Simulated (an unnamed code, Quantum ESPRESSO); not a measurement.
# NaBeBr3 (invented, perovskite type): band edges in two programs, part 2 of 5

Aim: do two plane-wave programs agree on the gap, masses and deformation potentials of NaBeBr3 (invented, perovskite type)?

Quantum ESPRESSO 7.5 and the unnamed code; DFT PBE, scalar-relativistic, plane waves, GBRV ultrasoft pseudopotentials (the session's first sound run).

So far, gap on the ground-state mesh (eV): step 2 (ground state, Quantum ESPRESSO) 0.978.

**3. Bands over the whole zone, Quantum ESPRESSO**

A mesh of 10×10×10 points at fixed density shows where the extrema lie and feeds the interpolation.

File nscf.in:

```
&control
  verbosity = 'high'
   calculation = 'nscf'
   prefix = 'x'
   outdir = './tmp'
   pseudo_dir = './pseudo'
/
&system
  nbnd = 28
   ibrav = 0
   nat = 5
   ntyp = 3
   ecutwfc = 45.0
   ecutrho = 270.0
   occupations = 'fixed'
/
&electrons
  diago_full_acc = .true.
  diago_thr_init = 1.0d-9
   conv_thr = 1.0d-12
   mixing_beta = 0.7
   electron_maxstep = 100
/
ATOMIC_SPECIES
 Na     22.9898  Na.upf
 Be      9.0122  Be.upf
 Br     79.9040  Br.upf
CELL_PARAMETERS angstrom
     4.955744342    0.000000000    0.000000000
     0.000000000    4.955744342    0.000000000
     0.000000000    0.000000000    4.955744342
ATOMIC_POSITIONS crystal
 Na     0.000000000   0.000000000   0.000000000
 Be     0.500000000   0.500000000   0.500000000
 Br     0.500000000   0.500000000   0.000000000
 Br     0.500000000   0.000000000   0.500000000
 Br     0.000000000   0.500000000   0.500000000
K_POINTS automatic
 10 10 10 0 0 0
```

Launch:

```sh
$ OMP_NUM_THREADS=1 mpirun -n 4 pw.x -nk 4 -in nscf.in > nscf.out
```

The log of the run:

```text
[banner, memory and clock lines left out]
Program PWSCF v.7.5

     Atomic positions and unit cell read from directory:
     ./tmp/x.save/

     Message from routine setup:
     using ibrav=0 with symmetry is DISCOURAGED, use correct ibrav instead

     G-vector sticks info

     bravais-lattice index     =            0
     lattice parameter (alat)  =       9.3650  a.u.
     unit-cell volume          =     821.3406 (a.u.)^3
     number of atoms/cell      =            5
     number of atomic types    =            3
     number of electrons       =        34.00
     number of Kohn-Sham states=           28
     kinetic-energy cutoff     =      45.0000  Ry
     charge density cutoff     =     270.0000  Ry
     Exchange-correlation=  SLA  PW   PBX  PBC
                           (   1   4   3   4   0   0   0)

     celldm(1)=   9.365000  celldm(2)=   0.000000  celldm(3)=   0.000000
     celldm(4)=   0.000000  celldm(5)=   0.000000  celldm(6)=   0.000000

     crystal axes: (cart. coord. in units of alat)
               a(1) = (   1.000000   0.000000   0.000000 )
               a(2) = (   0.000000   1.000000   0.000000 )
               a(3) = (   0.000000   0.000000   1.000000 )

     reciprocal axes: (cart. coord. in units 2 pi/alat)
               b(1) = (  1.000000  0.000000  0.000000 )
               b(2) = (  0.000000  1.000000  0.000000 )
               b(3) = (  0.000000  0.000000  1.000000 )

     PseudoPot. # 1 for Na read from file:
     ./pseudo/Na.upf
     Pseudo is Ultrasoft, Zval =  9.0
     Using radial grid of  819 points,  5 beta functions with:
                l(1) =   0
                l(2) =   0
                l(3) =   1
                l(4) =   1
                l(5) =   2
     Q(r) pseudized with  8 coefficients,  rinner =    1.250   1.250   1.250
                                                       1.250   1.250

     PseudoPot. # 2 for Be read from file:
     ./pseudo/Be.upf
     Pseudo is Ultrasoft, Zval =  4.0
     Using radial grid of  769 points,  6 beta functions with:
                l(1) =   0
                l(2) =   0
                l(3) =   0
                l(4) =   1
                l(5) =   1
                l(6) =   2
     Q(r) pseudized with 10 coefficients,  rinner =    1.000   1.000   1.000
                                                       1.000   1.000

     PseudoPot. # 3 for Br read from file:
     ./pseudo/Br.upf
     Pseudo is Ultrasoft + core correction, Zval =  7.0
     Using radial grid of  879 points,  6 beta functions with:
                l(1) =   0
                l(2) =   0
                l(3) =   1
                l(4) =   1
                l(5) =   2
                l(6) =   2
     Q(r) pseudized with  8 coefficients,  rinner =    1.100   1.100   1.100
                                                       1.100   1.100

     atomic species   valence    mass     pseudopotential
     Na                9.00    22.98980     Na( 1.00)
     Be                4.00     9.01220     Be( 1.00)
     Br                7.00    79.90400     Br( 1.00)

     48 Sym. Ops., with inversion, found

   Cartesian axes

     site n.     atom                  positions (alat units)
         1        Na     tau(   1) = (   0.0000000   0.0000000   0.0000000  )
         2        Be     tau(   2) = (   0.5000000   0.5000000   0.5000000  )
         3        Br     tau(   3) = (   0.5000000   0.5000000   0.0000000  )
         4        Br     tau(   4) = (   0.5000000   0.0000000   0.5000000  )
         5        Br     tau(   5) = (   0.0000000   0.5000000   0.5000000  )

   Crystallographic axes

     site n.     atom                  positions (cryst. coord.)
         1        Na     tau(   1) = (  0.0000000  0.0000000  0.0000000  )
         2        Be     tau(   2) = (  0.5000000  0.5000000  0.5000000  )
         3        Br     tau(   3) = (  0.5000000  0.5000000  0.0000000  )
         4        Br     tau(   4) = (  0.5000000  0.0000000  0.5000000  )
         5        Br     tau(   5) = (  0.0000000  0.5000000  0.5000000  )

     number of k points=    56
                       cart. coord. in units 2pi/alat
        k(    1) = (   0.0000000   0.0000000   0.0000000), wk =   0.0020000
        k(    2) = (   0.0000000   0.0000000   0.1000000), wk =   0.0120000
        k(    3) = (   0.0000000   0.0000000   0.2000000), wk =   0.0120000
        k(    4) = (   0.0000000   0.0000000   0.3000000), wk =   0.0120000
        k(    5) = (   0.0000000   0.0000000   0.4000000), wk =   0.0120000
        k(    6) = (   0.0000000   0.0000000  -0.5000000), wk =   0.0060000
        [...]

                       cryst. coord.
        k(    1) = (   0.0000000   0.0000000   0.0000000), wk =   0.0020000
        k(    2) = (   0.0000000   0.0000000   0.1000000), wk =   0.0120000
        k(    3) = (   0.0000000   0.0000000   0.2000000), wk =   0.0120000
        k(    4) = (   0.0000000   0.0000000   0.3000000), wk =   0.0120000
        k(    5) = (   0.0000000   0.0000000   0.4000000), wk =   0.0120000
        k(    6) = (   0.0000000   0.0000000  -0.5000000), wk =   0.0060000
        [...]

     Dense  grid:    61445 G-vectors     FFT dimensions: (  50,  50,  50)

     Smooth grid:    33371 G-vectors     FFT dimensions: (  40,  40,  40)

     The potential is recalculated from file :
     ./tmp/x.save/charge-density

     Starting wfcs are   22 randomized atomic wfcs +    6 random wfcs

     Band Structure Calculation
     Davidson diagonalization with overlap

     Computing kpt #:     1  of    14 on this pool

     Computing kpt #:     2  of    14 on this pool

     Computing kpt #:     3  of    14 on this pool

     Computing kpt #:     4  of    14 on this pool

     Computing kpt #:     5  of    14 on this pool

     Computing kpt #:     6  of    14 on this pool

     Computing kpt #:     7  of    14 on this pool

     Computing kpt #:     8  of    14 on this pool

     Computing kpt #:     9  of    14 on this pool

     Computing kpt #:    10  of    14 on this pool

     Computing kpt #:    11  of    14 on this pool

     Computing kpt #:    12  of    14 on this pool

     Computing kpt #:    13  of    14 on this pool

     Computing kpt #:    14  of    14 on this pool

     ethr =  1.00E-09,  avg # of iterations = 44.2

     End of band structure calculation

          k = 0.0000 0.0000 0.0000 (  4139 PWs)   bands (ev):

   -98.5711 -48.2308 -20.1342 -20.1342 -20.1342 -11.4809 -10.1706 -10.1706
    -1.1144  -1.1144  -1.1144   2.1474   2.1474   2.1474   2.5048   2.5048
     2.5048   4.2367   6.5464  10.1168  10.1168  10.3945  10.3945  10.3945
    13.0282  13.0282  13.0282  13.8300

          k = 0.0000 0.0000 0.1000 (  4168 PWs)   bands (ev):

   -98.5711 -48.2308 -20.1343 -20.1342 -20.1342 -11.4570 -10.2050 -10.1693
    -1.0871  -1.0871  -1.0682   2.1094   2.1094   2.1111   2.3046   2.4692
     2.4692   4.4307   6.7251  10.1219  10.2824  10.4397  10.5170  10.5170
    12.5673  13.0856  13.0856  13.6027

          k = 0.0000 0.0000 0.2000 (  4156 PWs)   bands (ev):

   -98.5711 -48.2308 -20.1345 -20.1342 -20.1342 -11.3876 -10.3016 -10.1660
    -1.0110  -1.0110  -0.9342   1.8620   1.9736   1.9736   2.0192   2.4135
     2.4135   4.9087   7.1950  10.0594  10.5699  10.7519  10.8207  10.8207
    11.5536  13.1224  13.1224  13.3876

          k = 0.0000 0.0000 0.3000 (  4160 PWs)   bands (ev):

   -98.5711 -48.2308 -20.1348 -20.1341 -20.1341 -11.2814 -10.4409 -10.1618
    -0.9060  -0.9060  -0.7291   1.3696   1.7611   1.7611   1.9112   2.3882
     2.3882   5.5811   7.8171   9.6241  10.6081  10.7636  11.1430  11.1430
    11.4440  12.8365  12.8365  13.4581

     [... levels at further points cut ...]
          k =-0.5000-0.5000-0.5000 (  4224 PWs)   bands (ev):

   -98.5711 -48.2308 -20.1347 -20.1347 -20.1347 -10.6165 -10.6165 -10.6165
    -3.1280  -0.0085  -0.0085  -0.0085   2.2655   2.2655   3.2592   3.2592
     3.2592   6.9254   7.1576   7.1576   7.1576  11.7045  12.5584  12.5584
    12.5584  12.9631  12.9631  12.9631

     highest occupied, lowest unoccupied level (ev):     3.2592    4.2367

     XML data file, pseudopotentials, collected wavefunctions
```

Numbers from this step:

```yaml
gap_on_the_band_mesh: 0.9775 eV
```

(Continued in part 3 of 5.)

[Launcher and loader lines and one remark on files are left out of these logs.]

[Logs are printed without paths, hosts, clocks, repeated set-up lines and the standing remarks that a program may print on its own settings, such as how far it seeks lower states.]

[Hosts, paths, dates, database ids (printed as entryN), source tags and the programs' standing remarks are cut or masked in the printed files.]
